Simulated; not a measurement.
# Li (P6/mmm, 3 atoms in the cell): a soft mode frozen in

Which phase does Li (P6/mmm, 3 atoms in the cell) fall into along its unstable mode, and how much energy does it gain?

Program: an electronic-structure code. Level of theory: DFT PBEsol+D4, scalar-relativistic, plane waves, PAW. Results are calculated unless marked as measured.

This is not the structure that Li takes at ambient pressure and room temperature (bcc); it is a model or a phase of other conditions.

**1. The structure**

The structure is hexagonal, space group P6/mmm (No. 191). Conventional cell: a = 4.915 Å, b = 4.915 Å, c = 2.882 Å, α = 90.00°, β = 90.00°, γ = 120.00°. Nearest to Li lie 14 Li at 2.88 to 3.18 Å. Nearest to Li lie 11 Li at 2.84 to 3.18 Å.

**2. Phonons on a q mesh**

The cell comes from relaxations at this level that are not shown. Stability and thermal properties need the whole zone. Linear response on a 2×2×4 q mesh gives force constants as far as a supercell of that size would.

Contents of input.yaml:

```yaml
crystal:
  lattice:
    - [4.9149310094, 0.0, 0.0]
    - [-2.4574655047, 4.256455112, 0.0]
    - [0.0, 0.0, 2.8822033485]
  atoms:
    - { symbol: Li, position: [0.0, 0.0, 0.0] }
    - { symbol: Li, position: [0.6666666667, 0.3333333333, 0.5] }
    - { symbol: Li, position: [0.3333333333, 0.6666666667, 0.5] }
kpoints:
  mp_grid: { grid: [10, 10, 16] }
hamiltonian:
  xc: pbesol
  dispersion: d4
scf:
  occupations: { method: methfessel_paxton, width: 0.15 }
output:
  eigenvalues: true
phonons:
  method: dfpt
  qmesh: [2, 2, 4]
  temperatures: { t_max: 1000, t_step: 50 }
  qpath:
    path:
      - [[0.0, 0.0, 0.0], [0.5, 0.0, 0.0], [0.33333333, 0.33333333, 0.0], [0.0, 0.0, 0.0], [0.0, 0.0, 0.5], [0.5, 0.0, 0.5], [0.33333333, 0.33333333, 0.5], [0.0, 0.0, 0.5]]
      - [[0.5, 0.0, 0.5], [0.5, 0.0, 0.0]]
      - [[0.33333333, 0.33333333, 0.5], [0.33333333, 0.33333333, 0.0]]
    npoints: 10
```

Command:

```console
$ dft run input.yaml --threads 4 --pin off --max-ram 7168MiB --backend cpu --events-out ev --progress --plain --runs-dir out
```

Numbers of over 12 decimals in the logs are rounded to 6 here.

The log of the run:

```text
Engine: dft, aarch64-unknown-linux-gnu
Pseudopotentials: kind: paw
Pseudopotential: Li, paw, valence charge 3, recommended cutoff 420 eV (normal), Li.paw
Functional definition: PBEsol
  exchange = pbesol_x
  correlation = pbesol_c
Crystal: 3 atoms, lattice volume = 60.296 Å³
Basis set: ecut = 420 eV, 1155 PW (Γ), exchange–correlation on 72×72×40 points (8 copies of the dense FFT grid, shifted against one another)
Bands: 9, of which v1, the nominal top of the filled ones, is band 5 counted from 1 (4 counted from 0)
Symmetry: 24 space group operations
k-points: 126 of 1600
Non-local potential: Li, projectors of the file, l = 0: 3, l = 1: 2, l = 2: 1
PAW form: soft (Blöchl's): semilocal exchange-correlation on the pseudo side does not see the compensation charge
PAW one-centre angular grid: Li, 110 points (default); XC on 64 Gauss nodes
Initial density: superposition of atomic densities (neutral atoms: chi_scale 0, normalization atom), corrected by the library's trained network
Initial wavefunctions: pseudopotential atomic-orbital guess
Functional: x = pbesol(κ = 0.804, μ = 0.123457), c = pbesol(β = 0.046)
SCF iter   1: F=—  HF=-608.994209 eV  |F-HF|=—  |Δ(HF+E_count)|=         —  Δρ=1.77e-3  dr2=1.84e-3  ethr=1.77e-3  ⟨swp⟩=4.0  Hψ=6589  notcnv=0
preconditioner: auto → none  [metal: Δε(μ)=0.034 eV  Ē_g=5.231 eV  σ=0.150 eV  W_gap=0.19  n_scr=6 (ndim 8)  ℏωp=8.3 eV  f_vac=0.000  D(μ)=1.56/eV (n_scr^D=6)  sad-step TF]
SCF iter   2: F=—  HF=-608.992379 eV  |F-HF|=—  |Δ(HF+E_count)|=   1.83e-3  S|Δr|=    0.00e0  Δρ=9.38e-4  dr2=7.82e-4  ethr=2.05e-5  ⟨swp⟩=2.0  Hψ=2529  notcnv=0
SCF iter   3: F=—  HF=-608.991925 eV  |F-HF|=—  |Δ(HF+E_count)|=   4.53e-4  S|Δr|=    0.00e0  Δρ=8.17e-5  dr2=7.95e-6  ethr=8.68e-6  ⟨swp⟩=2.2  Hψ=1655  notcnv=0
SCF iter   4: F=—  HF=-608.991923 eV  |F-HF|=—  |Δ(HF+E_count)|=   2.32e-6  S|Δr|=    0.00e0  Δρ=2.60e-5  dr2=6.46e-7  ethr=8.83e-8  ⟨swp⟩=1.9  Hψ=1298  notcnv=0
SCF iter   5: F=—  HF=-608.991923 eV  |F-HF|=—  |Δ(HF+E_count)|=   5.05e-7  S|Δr|=    0.00e0  Δρ=3.83e-6  dr2=1.29e-8  ethr=7.18e-9  ⟨swp⟩=1.0  Hψ=1095  notcnv=0
SCF iter   6: F=—  HF=-608.991923 eV  |F-HF|=—  |Δ(HF+E_count)|=   2.19e-9  S|Δr|=    0.00e0  Δρ=3.00e-7  dr2=7.13e-11  ethr=1.44e-10  ⟨swp⟩=1.1  Hψ=1106  notcnv=0
SCF iter   7: F=-608.991923 eV  HF=-608.991923 eV  |F-HF|=2.27e-13  |Δ(HF+E_count)|=  3.75e-11  S|Δr|=    0.00e0  Δρ=1.53e-8  dr2=1.50e-13  ethr=1.00e-12  ⟨swp⟩=4.8  Hψ=3841  notcnv=0
SCF 1 converged in 7 iterations: F = -608.991923 eV  dr2 = 1.50e-13
  greatest PAW one-centre occupation: 1.000 electrons in one spin orbital (limit 2), on the Li atom at site 0 (counted from 0), in its partial waves of l = 0
phonons: the bands overlap, so this run is a metal and interpolates without the dipole-dipole term. If the crystal is really an insulator or semiconductor, its LO-TO splitting is missing
NSCF: frozen V_eff on 126 k-points
NSCF: frozen V_eff on 279 k-points
DFPT response loops at q = (0, 0, 0) (fractional): preconditioner auto → Kerker (q_TF=auto, 1.987 Å⁻¹) (partly filled bands, converged f_vac=0.000); β = 1.00, the filter's whole step (`scf.mixing.beta` (0.50) is not read by the response loops under this deck's `scf.mixing.preconditioner`; to damp them name `kerker` or `kerker_dos`, under which they read `scf.mixing.beta`, and type it under 1.00, their step now; both keys bind the ground state too); Broyden in place of MSR1
NSCF: frozen V_eff on 992 k-points
DFPT response loops at q = (0, 0, 0.25) (fractional): mixed as the last ones told, above
NSCF: frozen V_eff on 558 k-points
DFPT response loops at q = (0, 0, -0.5) (fractional): mixed as the last ones told, above
NSCF: frozen V_eff on 558 k-points
DFPT response loops at q = (0, -0.5, 0) (fractional): mixed as the last ones told, above
NSCF: frozen V_eff on 992 k-points
DFPT response loops at q = (0, -0.5, 0.25) (fractional): mixed as the last ones told, above
NSCF: frozen V_eff on 558 k-points
DFPT response loops at q = (0, -0.5, -0.5) (fractional): mixed as the last ones told, above
SCF converged after 7 iterations
Stability not checked: this state was not tested for a lower state beside it, because cold or Methfessel-Paxton smearing, or corrected tetrahedra, fill the levels in a way that the test cannot read (fill_not_monotonic; see scf.lower_state_search)
Free energy (F): -608.991923 eV
Harris-Foulkes:  -608.991923 eV  (|F-HF|=2.27e-13)
Internal energy: -608.991368 eV  (E = F + TS)
E sigma→0 (E₀):  -608.991785 eV
Entropy (-TS):   -0.000555 eV (-0.185 meV/atom)
Fermi energy:    1.066893 eV
--- Per-component energies (eV) ---
  E_band       = -270.303878
  E_kinetic    = 63.590780
  E_local      = -395.580873  (includes V_loc(G=0)·N_el)
  E_nonlocal   = -99.578163
  E_hartree    = 117.280170
  E_xc         = -29.712213
  E_vxc        = -38.470295  (∫ρ·V_xc dr)
  E_paw        = -58.771179  (= ΣΔE_a)
  E_vpaw       = -34.825726  (= ΣTr[D̂ρ^β])
  E_aug_tail   = 0.000058  (compensation charges beyond the density's cutoff)
  E_ewald      = -206.186177
  E_disp       = -0.033772  (pairwise vdW)
  E_smearing   = -0.000555  (= −TS)
  E_closure    = -0.000000  (closes the sum)
  Σ components = -608.991923   (vs F -608.991923, Δ=0.00e0)
--- Band table (eV; the first three rows and the last of 126) ---
  k-point 0: bands = ["-44.9349", "-44.9124", "-44.8098", "-2.5242", "3.1635", "3.1635", "3.2223", "3.2223", "6.9447"]
  k-point 1: bands = ["-44.9344", "-44.9120", "-44.8093", "-2.4718", "3.2312", "3.2312", "3.2918", "3.2918", "6.8223"]
  k-point 2: bands = ["-44.9330", "-44.9108", "-44.8081", "-2.3146", "3.4339", "3.4339", "3.5005", "3.5005", "6.4198"]
  k-point 125: bands = ["-44.9127", "-44.9101", "-44.7982", "1.8605", "2.0437", "2.6158", "4.2660", "4.4420", "5.2393"]
--- Phonons (Γ-DFPT): 4 representative perturbations + reference (Σ response iterations 12) ---
  ASR residual: 3.279e-6 → 0.000e0 eV/Å²; symmetrization residual: 7.019e-8 eV/Å²
  pairwise dispersion correction: d4 (s6 = 1.0, s8 = 1.71885698, s9 = 1.0, a1 = 0.47901421, a2_bohr = 5.96771589), with the weights of each atom's references fixed at the reference crystal's, and the forces and stress that the weights' published response gives there kept as a pressure on the atom's counted neighbours (hamiltonian.dispersion)
  ASR residual per site (eV/Å²): 3.28e-6 2.03e-6 2.03e-6
  Γ frequencies (cm⁻¹): -100.62 0.00 0.00 0.00 170.11 272.47 272.47 308.85 308.85
--- Phonons (arbitrary-q DFPT): 6 irreducible q on the 2×2×4 mesh ---
  q = [0.0000, 0.0000, 0.0000] (star 1, of the zone-centre solve; hermiticity 9.16e-8, symmetrization 4.97e-13): -100.62 -0.00 -0.00 0.00 170.11 272.47 272.47 308.85 308.85
  q = [0.0000, 0.0000, 0.2500] (star 2, 4 solved perturbations in 1440 linear systems a pass and spin channel, the states on 496 of 1600 k-point pairs; hermiticity 1.20e-7, symmetrization 6.61e-13): 60.06 60.06 204.17 219.09 256.81 256.81 289.17 309.43 309.43
  q = [0.0000, 0.0000, -0.5000] (star 1, 4 solved perturbations in 810 linear systems a pass and spin channel, the states on 279 of 1600 k-point pairs; hermiticity 1.10e-8, symmetrization 2.97e-8): 146.00 146.00 232.65 232.65 303.62 332.56 332.56 339.88 345.20
  q = [0.0000, -0.5000, 0.0000] (star 3, 6 solved perturbations on 279 of 1600 k-point pairs; hermiticity 6.77e-7, symmetrization 3.21e-14): -64.66 57.90 141.93 159.83 164.03 190.85 231.11 263.41 329.80
  q = [0.0000, -0.5000, 0.2500] (star 6, 6 solved perturbations on 496 of 1600 k-point pairs; hermiticity 5.40e-7, symmetrization 1.73e-14): 137.46 139.93 199.03 212.86 214.67 242.64 250.04 293.69 323.47
  q = [0.0000, -0.5000, -0.5000] (star 3, 6 solved perturbations on 279 of 1600 k-point pairs; hermiticity 3.32e-7, symmetrization 3.92e-9): 74.59 151.36 176.52 207.19 236.42 313.62 314.23 324.23 345.98
  sum rule: each row above includes the acoustic sum rule's correction from the zone centre's row sums; it moved no ω² by more than (0.36 cm⁻¹)²
  mesh force constants: q→R imaginary residual 7.15e-18; ASR residual 3.279e-6 → 0.000e0 eV/Å²; symmetrization residual 8.882e-16 eV/Å²
  interpolated dispersion: 93 rows × 9 modes
  density of states and harmonic sums: on the 16×16×24 q-mesh, interpolated from the force constants of a 2×2×4 supercell (no non-analytic term)
  largest difference from the sums on the solved wave vectors: F 5.77e-2 eV, S 8.31e-5 and C_V 2.57e-5 eV/K
  zero-point energy: 0.120389 eV/cell   skipped modes (ω ≤ 0): 74, of them read as no rigid motion or as one in doubt: 71 (1.423e-1 modes/cell left out, lowest -100.62 cm⁻¹)   left out of the sums: 1.59e-2 of the cell's modes: C_V's classical limit lies that fraction below 3 k_B per atom; for a crystal, a wire or a layer, F and S can be off by more, and a phonons.interpolated_qmesh denser along its periods is the remedy for the sampling
```

Run time: 3 min. Hardware: 4 threads of Arm Neoverse N1, shared host; peak memory 0.88 GiB; 9.6 min of CPU time.

This step gave:

```yaml
volume_per_atom: 20.10 Å³
gap_on_the_k_mesh: 0 eV
sum_rule_residual_before_enforcement: 3.28e-6 eV/Å²
lowest_frequency_on_the_path: -100.6 cm⁻¹
point_group: 6/mmm
highest_frequency_on_the_path_or_at_a_solved_wavevector: 358.1 cm⁻¹
highest_optical_mode_at_the_zone_centre_no_lo_to_term: 308.9 cm⁻¹
lowest_optical_zone_centre_mode: -100.6 cm⁻¹
lowest_mode_on_the_q_mesh_acoustic_modes_at_gamma_apart: -100.6 cm⁻¹
```

Frequencies (cm⁻¹) solved at each irreducible wavevector; negative means imaginary. Frequencies by wavevector, by row:

| q in reciprocal lattice units | star | mode 1 | mode 2 | mode 3 | mode 4 | mode 5 | mode 6 | mode 7 | mode 8 | mode 9 |
| --- | --- | --- | --- | --- | --- | --- | --- | --- | --- | --- |
| 0 0 0 | 1 | -100.6 | 0 | 0 | 0 | 170.1 | 272.5 | 272.5 | 308.9 | 308.9 |
| 0 0 0.25 | 2 | 60.1 | 60.1 | 204.2 | 219.1 | 256.8 | 256.8 | 289.2 | 309.4 | 309.4 |
| 0 0 -0.5 | 1 | 146 | 146 | 232.7 | 232.7 | 303.6 | 332.6 | 332.6 | 339.9 | 345.2 |
| 0 -0.5 0 | 3 | -64.7 | 57.9 | 141.9 | 159.8 | 164 | 190.8 | 231.1 | 263.4 | 329.8 |
| 0 -0.5 0.25 | 6 | 137.5 | 139.9 | 199 | 212.9 | 214.7 | 242.6 | 250 | 293.7 | 323.5 |
| 0 -0.5 -0.5 | 3 | 74.6 | 151.4 | 176.5 | 207.2 | 236.4 | 313.6 | 314.2 | 324.2 | 346 |

Interpolated from a 2×2×4 q mesh. The phonon branches at the labelled points (cm⁻¹):

| point | branch 1 | branch 2 | branch 3 | branch 4 | branch 5 | branch 6 | branch 7 | branch 8 | branch 9 |
| --- | --- | --- | --- | --- | --- | --- | --- | --- | --- |
| Γ | -101 | 0 | 0 | 0 | 170 | 272 | 272 | 309 | 309 |
| halfway | -87 | 39 | 101 | 140 | 158 | 218 | 236 | 303 | 324 |
| M | -65 | 58 | 142 | 160 | 164 | 191 | 231 | 263 | 330 |
| halfway | -54 | 50 | 141 | 146 | 166 | 180 | 247 | 272 | 321 |
| K | 8 | 8 | 136 | 139 | 169 | 169 | 273 | 273 | 307 |
| halfway | -82 | 42 | 109 | 155 | 162 | 214 | 216 | 307 | 320 |
| Γ | -101 | 0 | 0 | 0 | 170 | 272 | 272 | 309 | 309 |
| halfway | 60 | 60 | 204 | 219 | 257 | 257 | 289 | 309 | 309 |
| A | 146 | 146 | 233 | 233 | 304 | 333 | 333 | 340 | 345 |
| halfway | 116 | 144 | 193 | 220 | 298 | 309 | 328 | 329 | 346 |
| L | 75 | 151 | 176 | 207 | 236 | 314 | 314 | 324 | 346 |
| halfway | 51 | 157 | 192 | 196 | 238 | 304 | 313 | 314 | 354 |
| H | -2 | 173 | 173 | 223 | 223 | 286 | 313 | 313 | 358 |
| halfway | 103 | 149 | 186 | 214 | 294 | 310 | 316 | 326 | 350 |
| A | 146 | 146 | 233 | 233 | 304 | 333 | 333 | 340 | 345 |
| jump to L | 75 | 151 | 176 | 207 | 236 | 314 | 314 | 324 | 346 |
| halfway | 138 | 140 | 199 | 213 | 215 | 243 | 250 | 294 | 324 |
| M | -65 | 58 | 142 | 160 | 164 | 191 | 231 | 263 | 330 |
| jump to H | -2 | 173 | 173 | 223 | 223 | 286 | 313 | 313 | 358 |
| halfway | 108 | 157 | 157 | 241 | 241 | 258 | 258 | 258 | 320 |
| K | 8 | 8 | 136 | 139 | 169 | 169 | 273 | 273 | 307 |

The phonon branches as a text plot (rows in cm⁻¹):

```
    349 |                       ******************       ***
    329 |  *****              *********     *************
    310 |***    ************** ******************* *     ** *****
    291 |   *     **        * **   *    ***       * *    ***
    272 |*   *****     ****   *     *      **     ** ****  *  ***
    253 | **    * *   *    ****      *             **       **
    234 |  ** **   *         * ****   *****   ****************
    215 |    *       *      *     *****  ** ***  *  **       *
    196 |   ****    *     * *      *   **  * *    *******     *
    177 |*   *  ****   *** *        * ** ****    *   *   **    **
    157 | *** ***   ***             ***** * *    *   ****  ***  *
    138 |    *******            ****         **** ***** *     ***
    119 |  **       *          *   *         *     *  *      **
    100 |            **       *     *             *         *  *
     81 | **              *  *       **     *    *     *   *
     62 | *  ***      *     *          *   *            *
     43 |   *   * **** * * *            *                 *     *
     24 |***     *    **  *               *              *
      5 |*             **                *
    -15 |        *       **
    -34 |         *                                    *
    -53 |      **  *
    -72 |   ***     *                                   *
    -91 |***         *****
         Γ    M  K      Γ       A     L  H     A|L     M|H      K
```

Symmetry leaves 6 wavevectors to solve. The lowest mode among them, the acoustic zeros apart, lies at Γ and is imaginary, 100.6i cm⁻¹, so the energy falls along it.

**3. The mode frozen in, largest atomic shift 0 Å**

The mode followed lies at Γ with frequency 100.6i cm⁻¹, the softest among the wavevectors solved. At small amplitude the distorted cell has space group no. 164 by a symmetry search on the positions. The undistorted cell that holds it gives the zero of energy on the same k mesh.

input.yaml, the sections that differ from step 2:

```yaml
output:
  forces: true
  stress: true
  eigenvalues: true
# crystal, kpoints, hamiltonian, scf: as in step 2
# phonons: removed
```

The log of the run:

```text
[...]
Crystal: 3 atoms, lattice volume = 60.296 Å³
Basis set: ecut = 420 eV, 1155 PW (Γ), exchange–correlation on 72×72×40 points (8 copies of the dense FFT grid, shifted against one another)
Bands: 9, of which v1, the nominal top of the filled ones, is band 5 counted from 1 (4 counted from 0)
Symmetry: 24 space group operations
[...]
k-points: 126 of 1600
[...]
Internal energy: -608.991368 eV  (E = F + TS)
E sigma→0 (E₀):  -608.991785 eV
Entropy (-TS):   -0.000555 eV (-0.185 meV/atom)
Fermi energy:    1.066903 eV
[...]
--- Stress (GPa, compression-positive) ---
       -0.000149       0.000000       0.000000
        0.000000      -0.000149       0.000000
        0.000000       0.000000       0.000177
  P = ⅓ Tr σ = -0.0000 GPa (-0.000 kbar)
--- Band table (eV; the first three rows and the last of 126) ---
[...]
[key lines of the parts left out:]
SCF converged after 5 iterations
Free energy (F): -608.991923 eV
```

It took 1.8 s on 4 threads; peak memory 0.33 GiB; 5.5 s of CPU time.

This step gave:

* pressure: -4.08e-5 GPa
* energy from the undistorted cell: 0 meV/atom

The run ends at a pressure of 0.00 GPa.

**4. The mode frozen in, largest atomic shift 0.45 Å**

The atoms are moved along the unstable eigenvector, the largest shift by 0.45 Å, with the cell fixed.

input.yaml, the sections that differ from step 3:

```yaml
crystal:
  lattice:
    - [4.9149310094, 0.0, 0.0]
    - [-2.4574655047, 4.256455112, 0.0]
    - [0.0, 0.0, 2.8822033485]
  atoms:
    - { symbol: Li, position: [0.0, 0.0, 0.0] }
    - { symbol: Li, position: [0.6666666667, 0.3333333333, 0.3438694479] }
    - { symbol: Li, position: [0.3333333333, 0.6666666667, 0.6561305521] }
# kpoints, hamiltonian, scf, output: as in step 3
```

The log of the run:

```text
[...]
Crystal: 3 atoms, lattice volume = 60.296 Å³
Basis set: ecut = 420 eV, 1155 PW (Γ), exchange–correlation on 72×72×40 points (8 copies of the dense FFT grid, shifted against one another)
Bands: 9, of which v1, the nominal top of the filled ones, is band 5 counted from 1 (4 counted from 0)
Symmetry: 12 space group operations
[...]
k-points: 182 of 1600
[...]
atom   2  Li    -0.00000000    -0.00000000    -0.01061407
  atom   3  Li     0.00000000     0.00000000     0.01061407
  max |Σ_I F_I| component: 7.23e-20 eV/Å
--- Stress (GPa, compression-positive) ---
       -0.341973       0.000000      -0.000000
        0.000000      -0.341973      -0.000000
        0.000000      -0.000000       0.693748
  P = ⅓ Tr σ = 0.0033 GPa (0.033 kbar)
--- Band table (eV; the first three rows and the last of 182) ---
[...]
[key lines of the parts left out:]
SCF converged after 4 iterations
Free energy (F): -609.017918 eV
Fermi energy:    1.062131 eV
```

Run time: 2.5 s. Hardware: 4 threads; peak memory 0.36 GiB; 7.5 s of CPU time.

This step gave:

- pressure: 0.003267 GPa
- energy from the undistorted cell: -8.565 meV/atom

The energy, extrapolated to zero smearing, is -8.56 meV/atom against the undistorted cell.

The run ends at a pressure of 0.00 GPa, with forces up to 0.011 eV/Å.

**5. Energy along the mode, all amplitudes (two of the runs are shown above)**

An imaginary frequency means negative curvature, so the energy should fall and then rise again as anharmonic terms take over.

Numbers from this step:

| Item | Value |
| --- | --- |
| depth at the lowest point sampled | 8.565 meV/atom |
| largest atomic shift at that point | 0.45 Å |

Table of energy from the parent by largest atomic shift:

| largest atomic shift (Å) | energy from the parent (meV/atom) |
| --- | --- |
| 0.000 | 0 |
| 0.040 | -0.135 |
| 0.080 | -0.531 |
| 0.140 | -1.56 |
| 0.220 | -3.51 |
| 0.320 | -6.21 |
| 0.450 | -8.56 |
| 0.600 | -6.70 |

Displacement at unit largest shift by atom:

| atom | x (Å) | y (Å) | z (Å) | size |
| --- | --- | --- | --- | --- |
| Li1 | 0.00 | 0.00 | 0.00 | 0.00 |
| Li2 | 0.00 | 0.00 | -1.00 | 1.00 |
| Li3 | 0.00 | 0.00 | 1.00 | 1.00 |

The lowest of the steps tried is at 0.45 Å, 8.56 meV/atom below the parent; the bottom of the well need not coincide with a step.

[end of part 1 of 2]

[Logs are printed without paths, hosts, clocks, repeated set-up lines and the standing remarks that a program may print on its own settings, such as how far it seeks lower states.]

[Hosts, paths, dates, database ids (printed as entryN), source tags and the programs' standing remarks are cut or masked in the printed files.]
